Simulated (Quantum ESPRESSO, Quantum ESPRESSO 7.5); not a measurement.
**puckered SnS, 1 layer: a series in strain along the first axis**

Aim: how the results for puckered SnS, 1 layer change with strain along the first axis.

Main program and level: Quantum ESPRESSO 7.5; plane-wave DFT, PBE, GBRV ultrasoft pseudopotentials.

## (1) The starting structure

The cell holds 4 atoms: 2 Sn and 2 S. Its edges and angles: a = 4.300 Å, b = 4.080 Å, c = 17.638 Å, α = 90.0°, β = 90.0°, γ = 90.0°. It derives from SnS. Vacuum lies along c.

Set-up: Cell and atoms are first relaxed; each strained cell is then held, the other axis too, and the atoms relax in it. A periodic run with 15 Å of vacuum in the starting cell gives the vacuum levels, and bands follow along a path.

Members -2, -1, 0, 1 and 2 took the same steps and show in the table alone.

## (2) Relaxing cell and ions of the reference

What the set-up leaves free in this member is relaxed.

File ref.relax.in:

```
&control
  prefix = 'ref.relax'
  outdir = './out'
  pseudo_dir = './pseudo'
  nstep = 80
  forc_conv_thr = 0.0004
  calculation = 'vc-relax'
  etot_conv_thr = 1e-06
/
&system
  ibrav = 0
  nat = 4
  ntyp = 2
  ecutwfc = 50
  ecutrho = 250
  occupations = 'smearing'
  smearing = 'fd'
  degauss = 0.004
/
&electrons
  conv_thr = 1e-09
  mixing_beta = 0.4
  electron_maxstep = 120
  mixing_mode = 'plain'
/
&ions
/
&cell
  cell_dofree = '2Dxy'
  press_conv_thr = 0.3
/
ATOMIC_SPECIES
  Sn  118.7100  sn_pbe_v1.4.uspp.F.UPF
  S   32.0600  s_pbe_v1.4.uspp.F.UPF
CELL_PARAMETERS angstrom
  4.30000000000000 0.00000000000000 0.00000000000000
  0.00000000000000 4.08000000000000 0.00000000000000
  0.00000000000000 0.00000000000000 17.63760000000000
ATOMIC_POSITIONS crystal
  Sn  0.060000000000 0.000000000000 0.425227922166
  S   0.440000000000 0.500000000000 0.430897627795
  S   0.940000000000 0.000000000000 0.569102372205
  Sn  0.560000000000 0.500000000000 0.574772077834
K_POINTS automatic
  8 8 1 0 0 0
```

The run is started by

```sh
OMP_NUM_THREADS=1 mpirun -n 4 pw.x -nk 4 -in ref.relax.in > ref.relax.out
```

The program printed:

```text
Program PWSCF v.7.5 starts
[citation notice left out]

     Parallel version (MPI & OpenMP), running on       4 processor cores
     Number of MPI processes:                 4
     Threads/MPI process:                     1

     MPI processes distributed on     1 nodes
[...]
Current dimensions of program PWSCF are:
     Max number of different atomic species (ntypx) = 10
     Max number of k-points (npk) =  40000
     Max angular momentum in pseudopotentials (lmaxx) =  4
     Message from routine setup:
     using ibrav=0 with symmetry is DISCOURAGED, use correct ibrav instead

     K-points division:     npool     =       4
     Subspace diagonalization in iterative solution of the eigenvalue problem:
     a serial algorithm will be used

     G-vector sticks info
     --------------------
     sticks:   dense  smooth     PW     G-vecs:    dense   smooth      PW
     Sum        1255    1007    289               139445    99821   15685

     Using Slab Decomposition

     bravais-lattice index     =            0
     lattice parameter (alat)  =       8.1258  a.u.
     unit-cell volume          =    2088.1645 (a.u.)^3
     number of atoms/cell      =            4
     number of atomic types    =            2
     number of electrons       =        40.00
     number of Kohn-Sham states=           24
     kinetic-energy cutoff     =      50.0000  Ry
     charge density cutoff     =     250.0000  Ry
     scf convergence threshold =      1.0E-09
     mixing beta               =       0.4000
     number of iterations used =            8  plain     mixing
     energy convergence thresh.=      1.0E-06
     force convergence thresh. =      4.0E-04
     press convergence thresh. =      3.0E-01
     Exchange-correlation=  SLA  PW   PBX  PBC
                           (   1   4   3   4   0   0   0)
     nstep                     =           80

     celldm(1)=   8.125822  celldm(2)=   0.000000  celldm(3)=   0.000000
     celldm(4)=   0.000000  celldm(5)=   0.000000  celldm(6)=   0.000000

     crystal axes: (cart. coord. in units of alat)
               a(1) = (   1.000000   0.000000   0.000000 )
               a(2) = (   0.000000   0.948837   0.000000 )
               a(3) = (   0.000000   0.000000   4.101767 )

     reciprocal axes: (cart. coord. in units 2 pi/alat)
               b(1) = (  1.000000  0.000000  0.000000 )
               b(2) = (  0.000000  1.053922  0.000000 )
               b(3) = (  0.000000  0.000000  0.243797 )

     PseudoPot. # 1 for Sn read from file:
     ./pseudo/sn_pbe_v1.4.uspp.F.UPF
     Pseudo is Ultrasoft + core correction, Zval = 14.0
     Generated by new atomic code, or converted to UPF format
     Using radial grid of  891 points,  6 beta functions with:
                l(1) =   0
                l(2) =   0
                l(3) =   1
                l(4) =   1
                l(5) =   2
                l(6) =   2
     Q(r) pseudized with  8 coefficients,  rinner =    1.350   1.350   1.350
                                                       1.350   1.350

     PseudoPot. # 2 for S  read from file:
     ./pseudo/s_pbe_v1.4.uspp.F.UPF
     Pseudo is Ultrasoft + core correction, Zval =  6.0
     Generated by new atomic code, or converted to UPF format
     Using radial grid of  907 points,  6 beta functions with:
                l(1) =   0
                l(2) =   0
                l(3) =   1
                l(4) =   1
                l(5) =   2
                l(6) =   2
     Q(r) pseudized with  8 coefficients,  rinner =    1.300   1.300   1.300
                                                       1.300   1.300

     atomic species   valence    mass     pseudopotential
     Sn               14.00   118.71000     Sn( 1.00)
     S                 6.00    32.06000     S ( 1.00)

      4 Sym. Ops. (no inversion) found ( 2 have fractional translation)

   Cartesian axes

     site n.     atom                  positions (alat units)
         1        Sn     tau(   1) = (   0.0600000   0.0000000   1.7441860  )
         2        S      tau(   2) = (   0.4400000   0.4744186   1.7674419  )
         3        S      tau(   3) = (   0.9400000   0.0000000   2.3343256  )
         4        Sn     tau(   4) = (   0.5600000   0.4744186   2.3575814  )

     number of k points=    25  Fermi-Dirac smearing, width (Ry)=  0.0040
                       cart. coord. in units 2pi/alat
        k(    1) = (   0.0000000   0.0000000   0.0000000), wk =   0.0312500
        k(    2) = (   0.0000000   0.1317402   0.0000000), wk =   0.0625000
        k(    3) = (   0.0000000   0.2634804   0.0000000), wk =   0.0625000
        k(    4) = (   0.0000000   0.3952206   0.0000000), wk =   0.0625000
        k(    5) = (   0.0000000  -0.5269608   0.0000000), wk =   0.0312500
        k(    6) = (   0.1250000   0.0000000   0.0000000), wk =   0.0625000
        k(    7) = (   0.1250000   0.1317402   0.0000000), wk =   0.1250000
        k(    8) = (   0.1250000   0.2634804   0.0000000), wk =   0.1250000
        k(    9) = (   0.1250000   0.3952206   0.0000000), wk =   0.1250000
        k(   10) = (   0.1250000  -0.5269608   0.0000000), wk =   0.0625000
[...]
k(   25) = (  -0.5000000  -0.5269608   0.0000000), wk =   0.0312500

     Dense  grid:   139445 G-vectors     FFT dimensions: (  48,  40, 180)

     Smooth grid:    99821 G-vectors     FFT dimensions: (  40,  36, 160)

     Estimated max dynamical RAM per process >     248.68 MB

     Estimated total dynamical RAM >     892.60 MB

     Check: negative core charge=   -0.000002

     Initial potential from superposition of free atoms

     starting charge      37.9998, renormalised to      40.0000

     negative rho (up, down):  2.801E-04 0.000E+00
     Starting wfcs are   26 randomized atomic wfcs

     total cpu time spent up to now is        2.5 secs

     per-process dynamical memory:   127.9 Mb

     Self-consistent Calculation

     iteration #  1     ecut=    50.00 Ry     beta= 0.40
     Davidson diagonalization with overlap
     ethr =  1.00E-02,  avg # of iterations =  3.3

     negative rho (up, down):  1.121E-04 0.000E+00

     total cpu time spent up to now is        6.8 secs

     total energy              =    -366.57509251 Ry
     estimated scf accuracy    <       1.28833252 Ry

     iteration #  2     ecut=    50.00 Ry     beta= 0.40
[...]
negative rho (up, down):  2.048E-04 0.000E+00

[...]
total energy              =    -366.76919626 Ry
     estimated scf accuracy    <       0.11038810 Ry

     iteration #  3     ecut=    50.00 Ry     beta= 0.40
[...]
S                0.9465205572       -0.0000000000        0.5690012691
Sn               0.5534794428        0.5000000000        0.5760146290

[...]
NEW-OLD atomic charge density approx. for the potential
     New effective cutoffs (rho, wfc):  249.83   49.99

     Check: negative core charge=   -0.000002

     negative rho (up, down):  4.221E-04 0.000E+00

     total cpu time spent up to now is      109.9 secs

     per-process dynamical memory:   135.9 Mb

     Self-consistent Calculation

     iteration #  1     ecut=    50.00 Ry     beta= 0.40
     Davidson diagonalization with overlap
     ethr =  1.00E-06,  avg # of iterations = 11.0

     negative rho (up, down):  4.238E-04 0.000E+00

     total cpu time spent up to now is      122.4 secs

     total energy              =    -366.80017908 Ry
     estimated scf accuracy    <       0.00016337 Ry

[...]
iteration #  8     ecut=    50.00 Ry     beta= 0.40
[...]
negative rho (up, down):  4.308E-04 0.000E+00

[...]
End of self-consistent calculation

[...]
the Fermi energy is     0.0222 ev

!    total energy              =    -366.80020471 Ry
     estimated scf accuracy    <          4.2E-10 Ry
     smearing contrib. (-TS)   =      -0.00000001 Ry
     internal energy E=F+TS    =    -366.80020470 Ry

     The total energy is F=E-TS. E is the sum of the following terms:
     one-electron contribution =   -1065.92491317 Ry
     hartree contribution      =     545.26701453 Ry
     xc contribution           =    -102.80616116 Ry
     ewald contribution        =     256.66385510 Ry

     convergence has been achieved in   8 iterations

     negative rho (up, down):  4.308E-04 0.000E+00

     Forces acting on atoms (cartesian axes, Ry/au):

     atom    1 type  1   force =    -0.01491627    0.00000000   -0.01209101
     atom    2 type  2   force =     0.01491627    0.00000000    0.00296259
     atom    3 type  2   force =     0.01491627    0.00000000   -0.00296259
     atom    4 type  1   force =    -0.01491627    0.00000000    0.01209101

     Total force =     0.034640     Total SCF correction =     0.000060

     Computing stress (Cartesian axis) and pressure

     negative rho (up, down):  4.308E-04 0.000E+00
          total   stress  (Ry/bohr**3)                   (kbar)     P=        2.02
   0.00003081   0.00000000   0.00000000            4.53        0.00        0.00
   0.00000000   0.00001502   0.00000000            0.00        2.21        0.00
   0.00000000   0.00000000  -0.00000471            0.00        0.00       -0.69

     Energy error            =      2.8E-03 Ry
     Gradient error          =      1.5E-02 Ry/Bohr
     Cell gradient error     =      4.5E+00 kbar

     number of scf cycles    =   3
     number of bfgs steps    =   2

     enthalpy           old  =    -366.7974375865 Ry
     enthalpy           new  =    -366.8002047081 Ry

     CASE: enthalpy          _new < enthalpy          _old

     new trust radius        =       0.0529544382 bohr
     new conv_thr            =       0.0000000004 Ry

     new unit-cell volume =   2108.38150 a.u.^3 (   312.42990 Ang^3 )
     density =      1.60266 g/cm^3

CELL_PARAMETERS (angstrom)
   4.324781762   0.000000000   0.000000000
   0.000000000   4.095895889   0.000000000
   0.000000000   0.000000000  17.637600000

ATOMIC_POSITIONS (crystal)
Sn               0.0484073385        0.0000000000        0.4229931918
S                0.4515926615        0.5000000000        0.4312044696
S                0.9515926615       -0.0000000000        0.5687955304
Sn               0.5484073385        0.5000000000        0.5770068082

[...]
NEW-OLD atomic charge density approx. for the potential
     New effective cutoffs (rho, wfc):  249.82   49.98

     Check: negative core charge=   -0.000002

     negative rho (up, down):  4.274E-04 0.000E+00

     total cpu time spent up to now is      161.2 secs

     per-process dynamical memory:   135.9 Mb

[...]
!    total energy              =    -366.80286616 Ry
[...]
Total force =     0.020032     Total SCF correction =     0.000017
[...]
number of bfgs steps    =   3
[...]
new trust radius        =       0.0640492620 bohr
[...]
!    total energy              =    -366.80422973 Ry
[...]
Total force =     0.008730     Total SCF correction =     0.000008
[...]
number of bfgs steps    =   4
[...]
new trust radius        =       0.0195339062 bohr
[...]
!    total energy              =    -366.80447706 Ry
[...]
Total force =     0.007391     Total SCF correction =     0.000011
[...]
number of bfgs steps    =   5
[...]
new trust radius        =       0.0292969455 bohr
[...]
!    total energy              =    -366.80486980 Ry
[...]
!    total energy              =    -366.80655349 Ry
[...]
Total force =     0.002594     Total SCF correction =     0.000012
[...]
number of bfgs steps    =  16
[...]
new trust radius        =       0.0159905518 bohr
[...]
Self-consistent Calculation

     iteration #  1     ecut=    50.00 Ry     beta= 0.40
     Davidson diagonalization with overlap
     ethr =  1.00E-06,  avg # of iterations =  7.1

     Threshold (ethr) on eigenvalues was too large:
     Diagonalizing with lowered threshold

     Davidson diagonalization with overlap
     ethr =  5.08E-08,  avg # of iterations =  4.7

     negative rho (up, down):  3.057E-04 0.000E+00

     total cpu time spent up to now is      982.0 secs

     total energy              =    -366.80658000 Ry
     estimated scf accuracy    <       0.00001663 Ry

[...]
iteration # 10     ecut=    50.00 Ry     beta= 0.40
[...]
negative rho (up, down):  3.055E-04 0.000E+00

[...]
End of self-consistent calculation

          k = 0.0000 0.0000 0.0000 ( 12493 PWs)   bands (ev):

   -21.5026 -21.4948 -21.4835 -21.4780 -21.4688 -21.4401 -21.4316 -21.4264
   -21.4180 -21.4121 -13.8068 -12.3315  -6.7849  -4.7641  -4.2223  -3.7024
    -3.5197  -2.2997  -2.2164  -0.5969   1.0343   3.1408   3.1491   3.8538

          k = 0.0000 0.1333 0.0000 ( 12499 PWs)   bands (ev):

   -21.4992 -21.4923 -21.4853 -21.4805 -21.4665 -21.4402 -21.4322 -21.4253
   -21.4196 -21.4121 -13.7174 -12.3152  -6.9948  -5.1868  -4.1395  -3.6165
    -3.3746  -2.2610  -1.8513  -0.6942   1.1714   3.0594   3.3586   3.4025

          k = 0.0000 0.2665 0.0000 ( 12439 PWs)   bands (ev):

   -21.4921 -21.4896 -21.4856 -21.4848 -21.4612 -21.4412 -21.4327 -21.4234
   -21.4219 -21.4118 -13.4629 -12.3074  -7.4164  -6.0568  -3.8503  -3.3434
    -3.0171  -2.1277  -1.2012  -0.9765   1.5719   1.8891   2.7771   3.2538

          k = 0.0000 0.3998 0.0000 ( 12436 PWs)   bands (ev):

   -21.4935 -21.4925 -21.4823 -21.4803 -21.4550 -21.4442 -21.4325 -21.4275
   -21.4176 -21.4120 -13.0910 -12.4121  -7.6650  -6.9068  -3.4068  -2.9654
    -2.6252  -2.0945  -1.2346  -0.6910   0.9902   2.1510   2.1594   2.3244

          k = 0.0000-0.5331 0.0000 ( 12454 PWs)   bands (ev):

   -21.4948 -21.4948 -21.4791 -21.4791 -21.4490 -21.4490 -21.4306 -21.4306
   -21.4138 -21.4138 -12.6968 -12.6968  -7.4944  -7.4944  -2.9579  -2.9579
    -2.3248  -2.3248  -0.9636  -0.9636   1.2818   1.2818   2.1947   2.1947

          k = 0.1275 0.0000 0.0000 ( 12481 PWs)   bands (ev):

   -21.5014 -21.4940 -21.4845 -21.4792 -21.4660 -21.4398 -21.4310 -21.4263
   -21.4184 -21.4129 -13.7282 -12.3334  -7.0216  -5.2588  -4.0986  -3.4546
    -3.4162  -2.1618  -1.8502  -0.7235   1.1794   2.9939   3.2740   3.4494

[...]
-21.4166 -21.4130 -12.8642
[key lines of the parts left out:]
total energy              =    -366.80658326 Ry
the Fermi energy is     0.2669 ev
convergence has been achieved in  11 iterations
```

The job ended after 22 min (4 MPI ranks of Arm Neoverse V1, shared host; peak memory 1 GiB).

Step by step (22 of 23):

| step | energy less that of the first step (eV) | largest force (eV/Å) | volume (Å³) |
| --- | --- | --- | --- |
| 1 | 0.0000 | 0.8234 | 309.43 |
| 2 | -0.0456 | 0.6581 | 310.42 |
| 3 | -0.0832 | 0.4937 | 311.33 |
| 4 | -0.1194 | 0.2734 | 312.43 |
| 5 | -0.1380 | 0.1487 | 313.24 |
| 6 | -0.1414 | 0.1334 | 312.97 |
| 7 | -0.1467 | 0.1063 | 311.91 |
| 8 | -0.1541 | 0.0685 | 309.57 |
| 9 | -0.1607 | 0.0839 | 305.74 |
| 10 | -0.1632 | 0.1024 | 303.66 |
| 11 | -0.1659 | 0.1079 | 301.61 |
| 13 | -0.1682 | 0.0524 | 300.57 |
| 14 | -0.1687 | 0.0291 | 300.52 |
| 15 | -0.1690 | 0.0375 | 300.39 |
| 16 | -0.1693 | 0.0387 | 300.19 |
| 17 | -0.1696 | 0.0340 | 299.94 |
| 18 | -0.1700 | 0.0326 | 299.79 |
| 19 | -0.1704 | 0.0187 | 299.83 |
| 20 | -0.1705 | 0.0081 | 300.04 |
| 21 | -0.1706 | 0.0071 | 300.19 |
| 22 | -0.1706 | 0.0063 | 300.23 |
| 23 | -0.1479 | 0.0064 | 300.23 |

| cell as run | before | after | change |
| --- | --- | --- | --- |
| a (Å) | 4.300 | 4.206 | -2.2 % |
| b (Å) | 4.080 | 4.047 | -0.8 % |

The atoms that moved most (Å, along periodic axes as changes of fractional coordinates times the final cell, across vacuum about the mean position):

| atom | dx | dy | dz | length |
| --- | --- | --- | --- | --- |
| Sn1 | -0.117 | 0.000 | -0.134 | 0.178 |
| Sn4 | -0.117 | 0.000 | 0.134 | 0.178 |
| S2 | 0.117 | 0.000 | 0.094 | 0.150 |
| S3 | 0.117 | 0.000 | -0.094 | 0.150 |

 The last row is no step: it is a fresh SCF in the final cell with a new plane-wave basis, +23 meV from the row before, a sign that the cell is biased by the basis (Pulay stress).

Read from the output:

```
free energy  : -4990.6356 eV
Fermi energy : 0.2622 eV
```

(Continued in part 2 of 6.)

[Logs are printed without paths, hosts, clocks, repeated set-up lines and the standing remarks that a program may print on its own settings, such as how far it seeks lower states.]

[Hosts, paths, dates, database ids (printed as entryN), source tags and the programs' standing remarks are cut or masked in the printed files.]

[Maps of the electrostatic potential energy from the unnamed code leave out the sawtooth potential of an applied field or a dipole correction, so their vacuum need not be flat; planar profiles and work functions include it.]
